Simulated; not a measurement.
# NiO2 monolayer: parallel and opposed starts

Several magnetic starts are tried on NiO2 monolayer.

Method: PBE with U = 4.8 eV on Ni d, ortho-atomic projectors; plane waves, U on orthogonalised atomic orbitals unless named otherwise, collinear spin, no spin–orbit coupling.

## 1. Starting point

The cell holds 3 atoms: 1 Ni and 2 O. Cell: a = 2.815 Å, b = 2.814 Å, c = 17.091 Å, α = 90.0°, β = 90.0°, γ = 120.0°. It derives from NiO2. one layer cut from the bulk crystal, unrelaxed, 15 A of vacuum. Vacuum lies along c.

## 2. Probe run

One run in the crystal's own cell, under PBE with U = 4.8 eV on Ni d, ortho-atomic projectors, shows which elements keep a moment. Transition or f elements with 0.3 μB or more enter the spin model; moments induced on other atoms do not.

Input file input.yaml:

```yaml
crystal:
  lattice:
    - [2.814635362, -2.09e-07, 0.0]
    - [-1.406782362, 2.437236791, 0.0]
    - [0.0, 0.0, 17.090691]
  atoms:
    - { symbol: Ni, position: [0.0, 0.0, 0.5], spin: 2.0 }
    - { symbol: O, position: [0.676312, 0.338156, 0.561165] }
    - { symbol: O, position: [0.323688, 0.661844, 0.438835] }
magnetization:
  spin_polarized: true
kpoints:
  mp_grid: { grid: [10, 10, 1] }
hamiltonian:
  xc: pbe
  hubbard:
    sites: [{ species: Ni, l: d, u_eff: 4.8 }]
    projectors: ortho-atomic
scf:
  occupations: { method: fermi_dirac, width: 0.05 }
output:
  eigenvalues: true
```

Started as:

```sh
> dft run input.yaml --threads 4 --pin off --max-ram 8192MiB --backend cpu --events-out ev --progress --plain --runs-dir out
```

Numbers of over 12 decimals in the logs are rounded to 6 here.

What it wrote:

```text
Engine: dft, aarch64-unknown-linux-gnu
Pseudopotentials: kind: paw
Pseudopotential: Ni, paw, valence charge 18, recommended cutoff 420 eV (normal), Ni.paw
Pseudopotential: O, paw, valence charge 6, recommended cutoff 420 eV (normal), O.paw
Functional definition: PBE
  parameter kappa = 0.804
  parameter beta = 0.066725
  exchange = pbe_x(kappa = kappa, mu = beta*pi^2/3)
  correlation = pbe_c(beta = beta)
Crystal: 3 atoms, lattice volume = 117.241 Å³
Basis set: ecut = 420 eV, 2313 PW (Γ)
Bands: 20, of which v1, the nominal top of the filled ones, is band 15 counted from 1 (14 counted from 0)
Symmetry: 4 space group operations
Space group: C2/m (ITA 12), of the structure as read, at distance tolerance 4.9e-5 Å
Magnetic group: BNS 12.58 (UNI 65), of the structure as read, at distance tolerance 4.9e-5 Å
k-points: 31 of 100
Non-local potential: Ni, projectors of the file, l = 0: 3, l = 1: 2, l = 2: 3, l = 3: 1
Non-local potential: O, projectors of the file, l = 0: 2, l = 1: 2, l = 2: 1
PAW form: soft (Blöchl's): semilocal exchange-correlation on the pseudo side does not see the compensation charge
PAW one-centre angular grid: Ni, 590 points (default); XC on 64 Gauss nodes
PAW one-centre angular grid: O, 110 points (default); XC on 64 Gauss nodes
Initial density: superposition of atomic densities (neutral atoms: chi_scale 0, normalization atom)
Starting moments: Σ|m| = 2 μB on 1 of 3 sites
Initial wavefunctions: pseudopotential atomic-orbital guess
Functional: x = pbe(κ = 0.804, μ = 0.219515), c = pbe(β = 0.066725)
SCF iter   1: F=—  HF=-6968.100863 eV  |F-HF|=—  |Δ(HF+E_count)|=         —  Δρ=7.28e-2 (↑4.62e-2 ↓7.28e-2)  dr2=1.27e1  dr2_m=8.74e-1  M=2.628 μB ∫|m|=2.630 μB  β_m=1.00  ethr=3.10e-3  ⟨swp⟩=7.1  Hψ=6732  notcnv=0
preconditioner: auto → none  [metal: Δε(μ)=0.006 eV  Ē_g=13.391 eV  σ=0.050 eV  W_gap=0.03  n_scr=10 (ndim 8)  ℏωp=16.1 eV  f_vac=0.715  D(μ)=6.10/eV (n_scr^D=70)  sad-step TF]
SCF iter   2: F=—  HF=-6968.180303 eV  |F-HF|=—  |Δ(HF+E_count)|=   7.94e-2  Δρ=1.36e-1 (↑4.65e-2 ↓1.36e-1)  dr2=1.13e1  dr2_m=7.19e0  M=0.114 μB ∫|m|=1.051 μB  β_m=0.30  ethr=3.10e-3  ⟨swp⟩=3.1  Hψ=3309  notcnv=0  defer=31
SCF iter   3: F=—  HF=-6967.864564 eV  |F-HF|=—  |Δ(HF+E_count)|=   3.16e-1  Δρ=6.49e-2 (↑5.20e-2 ↓6.49e-2)  dr2=3.78e-1  dr2_m=3.38e0  M=0.049 μB ∫|m|=1.210 μB  β_m=0.30  ethr=3.10e-3  ⟨swp⟩=2.9  Hψ=2981  notcnv=0  defer=31
SCF iter   4: F=—  HF=-6968.429249 eV  |F-HF|=—  |Δ(HF+E_count)|=   5.65e-1  Δρ=4.67e-2 (↑4.67e-2 ↓4.05e-2)  dr2=1.45e-1  dr2_m=1.92e0  M=0.001 μB ∫|m|=1.169 μB  β_m=0.30  ethr=1.26e-3  ⟨swp⟩=2.3  Hψ=2113  notcnv=0  defer=31
[...]
Mixer restart at iter 7: flushing history
spin-set hold released at iteration 7 (site moments contracting): the magnetisation degrees of freedom join the quasi-Newton model from the next iteration; the mixer history was flushed
SCF iter   8: F=—  HF=-6969.057646 eV  |F-HF|=—  |Δ(HF+E_count)|=   4.60e-2  Δρ=1.37e-2 (↑1.37e-2 ↓1.19e-2)  dr2=5.18e-3  dr2_m=1.75e-1  M=0.000 μB ∫|m|=1.031 μB  β_m=0.65  ethr=3.82e-7  ⟨swp⟩=3.0  Hψ=2879  notcnv=0  defer=31
SCF iter   9: F=—  HF=-6969.310944 eV  |F-HF|=—  |Δ(HF+E_count)|=   2.53e-1  Δρ=2.54e-2 (↑2.01e-2 ↓2.54e-2)  dr2=1.92e0  dr2_m=8.57e-3  M=0.000 μB ∫|m|=0.867 μB  β_m=0.37  ethr=3.82e-7  ⟨swp⟩=5.2  Hψ=4843  notcnv=0  defer=31  recentre
[...]
SCF 1 converged in 23 iterations: F = -6969.139397 eV  dr2 = 1.28e-10
[...]
Symmetry: 1 space group operations
k-points: 52 of 100 (time reversal used)
[...]
WARN: the starting moments were not kept: the SCF closed with an absolute magnetisation of 4.6e-5 μB, where they sum to 2 μB in size (1 site). That is at most 0.1 of that sum. Measured as dr2_m measures the in/out step, that magnetisation stands 1.8e-9 eV from none, at or under the dr2_threshold of 1.0e-7 eV: it is no larger than a step whose dr2_m would equal this threshold. The system may hold no moment; this SCF s [...]
SCF converged after 23 iterations
Magnetization: 0.0000 μB (15.0000 up, 15.0000 down)
Absolute magnetization: 0.0000 μB (∫|ρ↑−ρ↓|, with the PAW one-centre terms)
Spin contamination: 0.0000 ħ² per cell (⟨S²⟩ above its minimum at these occupations)
Per-site moments (μB) at R_I (Å): [(2.213687785180552e-5, 0.792940), (-1.0090124736496338e-5, 0.792940), (-1.0090124736497854e-5, 0.792940)]
Free energy (F): -6969.139397 eV
Harris-Foulkes:  -6969.139397 eV  (|F-HF|=8.19e-11)
Internal energy: -6969.139397 eV  (E = F + TS)
E sigma→0 (E₀):  -6969.139397 eV
Fermi energy:    -3.953921 eV
--- Per-component energies (eV) ---
  E_band       = -844.981705
  E_kinetic    = 619.509881
  E_local      = -28541.761976  (includes V_loc(G=0)·N_el)
  E_nonlocal   = 724.714235
  E_hartree    = 13620.507172
  E_xc         = -229.421212
  E_vxc        = -293.683628  (∫ρ·V_xc dr)
  E_hubbard    = 2.405126  (on-site DFT+U / exact-exchange correction)
  E_vhub       = -15.154578  (the Hubbard potential's part of the band-sum identity)
  E_paw        = -1936.156778  (= ΣΔE_a)
  E_vpaw       = -579.623595  (= ΣTr[D̂ρ^β])
  E_aug_tail   = 0.004976  (compensation charges beyond the density's cutoff)
  E_ewald      = 8771.059178
  E_smearing   = -0.000000  (= −TS)
  E_closure    = -0.000000  (closes the sum)
  Σ components = -6969.139397   (vs F -6969.139397, Δ=0.00e0)
--- Band table (eV; the first three rows and the last of 62) ---
  k-point 0 ↑: bands = [... 11 lower, -5.5879, -5.3921, -4.9160, -4.8354, -2.2366, -2.0881, 3.0113, 3.8176, ... 1 higher]
  k-point 1 ↑: bands = [... 11 lower, -5.8624, -5.2218, -4.9729, -4.8462, -2.4495, -2.2313, 3.3809, 4.0634, ... 1 higher]
  k-point 2 ↑: bands = [... 11 lower, -6.3508, -5.1655, -4.9844, -4.9516, -2.9788, -2.3329, 4.3101, 4.7733, ... 1 higher]
  k-point 30 ↓: bands = [... 11 lower, -6.8096, -6.2032, -6.1899, -5.8233, -2.6484, -2.1850, 7.5496, 8.2795, ... 1 higher]
Occupation matrices written to <dir>
```

Wall time 15 s (4 threads of Arm Neoverse V2, shared host); peak memory 0.61 GiB; 58 s of CPU time.

In the SCF lines HF is the Harris–Foulkes energy and dr2 the Hartree energy of the density residual, in eV; the loop may stop once dr2 is under the threshold and the program's other checks hold. Hψ counts applications of the Hamiltonian.

No atom keeps a moment above 0.05 μB.

The run ends non-magnetic; no element reaches 0.3 μB.

## 3. Parallel start

The parallel start is run again with a narrower occupation width, which is kinder to small moments.

Edit input.yaml of step 2 so:

```diff
@@ -19,3 +19,3 @@
 scf:
-  occupations: { method: fermi_dirac, width: 0.05 }
+  occupations: { method: fermi_dirac, width: 0.04 }
 output:
```

What it wrote:

```text
[...]
Crystal: 3 atoms, lattice volume = 117.241 Å³
Basis set: ecut = 420 eV, 2313 PW (Γ)
Bands: 20, of which v1, the nominal top of the filled ones, is band 15 counted from 1 (14 counted from 0)
[... 1 set-up line left out ...]
[...]
k-points: 31 of 100
[...]
Starting moments: Σ|m| = 2 μB on 1 of 3 sites
[...]
SCF iter   1: F=—  HF=-6968.091845 eV  |F-HF|=—  |Δ(HF+E_count)|=         —  Δρ=7.28e-2 (↑4.62e-2 ↓7.28e-2)  dr2=1.27e1  dr2_m=8.78e-1  M=2.629 μB ∫|m|=2.632 μB  β_m=1.00  ethr=3.10e-3  ⟨swp⟩=7.3  Hψ=6782  notcnv=0
[...]
SCF iter  23: F=-6969.139397 eV  HF=-6969.139397 eV  |F-HF|=9.00e-11  |Δ(HF+E_count)|=  3.77e-10  Δρ=1.69e-7 (↑1.57e-7 ↓1.69e-7)  dr2=1.04e-10  dr2_m=4.51e-12  M=0.000 μB ∫|m|=0.000 μB  ethr=8.71e-12  ⟨swp⟩=1.1  Hψ=3730  notcnv=0
SCF 1 converged in 23 iterations: F = -6969.139397 eV  dr2 = 1.04e-10
[...]
[... 1 set-up line left out ...]
k-points: 52 of 100 (time reversal used)
[...]
an SCF from ferromagnetic starting moments (2.00, 0.00, 0.00 Bohr magnetons, atom by atom) was given up at its iteration 19, 0.01 meV above the state that the run had reached, since its moments had collapsed: that state stands; the SCF set out from the atoms and, under a Hubbard term, can stand on another filling of the shells than the run's state, so that by this SCF it is not known whether that order lies lower
[...]
SCF converged after 23 iterations
Magnetization: 0.0000 μB (15.0000 up, 15.0000 down)
Absolute magnetization: 0.0000 μB (∫|ρ↑−ρ↓|, with the PAW one-centre terms)
[...]
Per-site moments (μB) at R_I (Å): [(7.057717634888835e-6, 0.792940), (-3.333829799255743e-6, 0.792940), (-3.3338297992501203e-6, 0.792940)]
Free energy (F): -6969.139397 eV
[...]
Internal energy: -6969.139397 eV  (E = F + TS)
E sigma→0 (E₀):  -6969.139397 eV
Fermi energy:    -3.956155 eV
[...]
--- Band table (eV; the first three rows and the last of 62) ---
  k-point 0 ↑: bands = [... 11 lower, -5.5878, -5.3921, -4.9160, -4.8354, -2.2366, -2.0881, 3.0113, 3.8176, ... 1 higher]
  k-point 1 ↑: bands = [... 11 lower, -5.8624, -5.2218, -4.9729, -4.8462, -2.4494, -2.2312, 3.3809, 4.0634, ... 1 higher]
  k-point 2 ↑: bands = [... 11 lower, -6.3508, -5.1654, -4.9844, -4.9516, -2.9788, -2.3328, 4.3101, 4.7733, ... 1 higher]
  k-point 30 ↓: bands = [... 11 lower, -6.8096, -6.2031, -6.1899, -5.8233, -2.6484, -2.1850, 7.5496, 8.2795, ... 1 higher]
Occupation matrices written to <dir>
```

The job ended after 16 s (4 threads; peak memory 0.61 GiB; 60 s of CPU time).

No atom keeps a moment above 0.05 μB.

The run ends non-magnetic.

## 4. Compensated q=(0,1/2,0) +− start

Some crystals lose a parallel moment but keep an opposed one, so this pattern is tried.

input.yaml, the sections that differ from step 3:

```yaml
crystal:
  lattice:
    - [2.814635362, -2.09e-07, 0.0]
    - [-2.813564724, 4.874473582, 0.0]
    - [0.0, 0.0, 17.090691]
  atoms:
    - { symbol: Ni, position: [0.0, 0.0, 0.5], spin: 2.0 }
    - { symbol: Ni, position: [0.0, 0.5, 0.5], spin: -2.0 }
    - { symbol: O, position: [0.676312, 0.169078, 0.561165] }
    - { symbol: O, position: [0.676312, 0.669078, 0.561165] }
    - { symbol: O, position: [0.323688, 0.330922, 0.438835] }
    - { symbol: O, position: [0.323688, 0.830922, 0.438835] }
kpoints:
  mp_grid: { grid: [10, 5, 1] }
output:
  eigenvalues: true
  write_density: true
  write_potential: true
  elf: true
  volumetric_format: npy
# magnetization, hamiltonian, scf: as in step 3
```

What it wrote:

```text
[...]
Crystal: 6 atoms, lattice volume = 234.482 Å³
Basis set: ecut = 420 eV, 4597 PW (Γ)
Bands: 39, of which v1, the nominal top of the filled ones, is band 30 counted from 1 (29 counted from 0)
Symmetry: 2 space group operations
[...]
k-points: 26 of 50
[...]
Starting moments: Σ|m| = 4 μB on 2 of 6 sites
[...]
k-point 1 ↑: bands = [... 26 lower, -5.5818, -5.2218, -4.9729, -4.8462, -2.7204, -2.4494, -2.3153, -2.2312, ... 5 higher]
  k-point 2 ↑: bands = [... 26 lower, -5.1855, -5.1654, -4.9844, -4.9516, -3.0103, -2.9788, -2.3528, -2.3328, ... 5 higher]
  k-point 25 ↓: bands = [... 26 lower, -5.9800, -5.9542, -5.3068, -5.2867, -2.7994, -2.7709, -2.6344, -2.5931, ... 5 higher]
Occupation matrices written to <dir>
[key lines of the parts left out:]
SCF converged after 24 iterations
Magnetization: 0.0000 μB (30.0000 up, 30.0000 down)
Free energy (F): -13938.278794 eV
Fermi energy:    -3.956155 eV
```

The job ended after 34 s (4 threads; peak memory 0.94 GiB; 2.2 min of CPU time).

No atom keeps a moment above 0.05 μB.

The run ends non-magnetic.

## 5. Compensated q=(1/2,0,0) +− start

Some crystals lose a parallel moment but keep an opposed one, so this pattern is tried.

This run holds the same structure in another cell (a 2.815 → 5.629 Å, b 5.628 → 2.814 Å).

input.yaml, the sections that differ from step 4:

```yaml
crystal:
  lattice:
    - [5.629270724, -4.18e-07, 0.0]
    - [-1.406782362, 2.437236791, 0.0]
    - [0.0, 0.0, 17.090691]
  atoms:
    - { symbol: Ni, position: [0.0, 0.0, 0.5], spin: 2.0 }
    - { symbol: Ni, position: [0.5, 0.0, 0.5], spin: -2.0 }
    - { symbol: O, position: [0.338156, 0.338156, 0.561165] }
    - { symbol: O, position: [0.838156, 0.338156, 0.561165] }
    - { symbol: O, position: [0.161844, 0.661844, 0.438835] }
    - { symbol: O, position: [0.661844, 0.661844, 0.438835] }
kpoints:
  mp_grid: { grid: [5, 10, 1] }
output:
  eigenvalues: true
# magnetization, hamiltonian, scf: as in step 4
```

What it wrote:

```text
[...]
Crystal: 6 atoms, lattice volume = 234.482 Å³
Basis set: ecut = 420 eV, 4597 PW (Γ)
Bands: 39, of which v1, the nominal top of the filled ones, is band 30 counted from 1 (29 counted from 0)
[... 1 set-up line left out ...]
[...]
k-points: 18 of 50
[...]
Starting moments: Σ|m| = 4 μB on 2 of 6 sites
[...]
k-point 1 ↑: bands = [... 26 lower, -5.5914, -5.2218, -4.9729, -4.8462, -2.6848, -2.4494, -2.3535, -2.2312, ... 5 higher]
  k-point 2 ↑: bands = [... 26 lower, -5.2867, -5.1654, -4.9844, -4.9516, -2.9788, -2.7994, -2.5931, -2.3328, ... 5 higher]
  k-point 17 ↓: bands = [... 26 lower, -5.9509, -5.7463, -5.5504, -4.9551, -2.8644, -2.8409, -2.6784, -2.6094, ... 5 higher]
Occupation matrices written to <dir>
[key lines of the parts left out:]
SCF converged after 24 iterations
Magnetization: 0.0000 μB (30.0000 up, 30.0000 down)
Free energy (F): -13938.278794 eV
Fermi energy:    -3.956157 eV
```

Run time: 32 s. Hardware: 4 threads; peak memory 0.83 GiB.

No atom keeps a moment above 0.05 μB.

The run ends non-magnetic.

## 6. Summary of results

- start “parallel +”: non-magnetic
- start “compensated q=(0,1/2,0) +−”: non-magnetic
- start “compensated q=(1/2,0,0) +−”: non-magnetic

What this shows: NiO2 monolayer keeps no moment at this level from any start that finished.

[Logs and program files are shortened in this print: banners, set-up blocks, solver, clock and traceback lines can be left out without a mark of their own.]

[Logs are printed without paths, hosts, clocks, repeated set-up lines and the standing remarks that a program may print on its own settings, such as how far it seeks lower states.]

[Hosts, paths, dates, database ids (printed as entryN), source tags and the programs' standing remarks are cut or masked in the printed files.]

[Where a cell is said to come from a database of computed structures, the database is the Materials Project.]
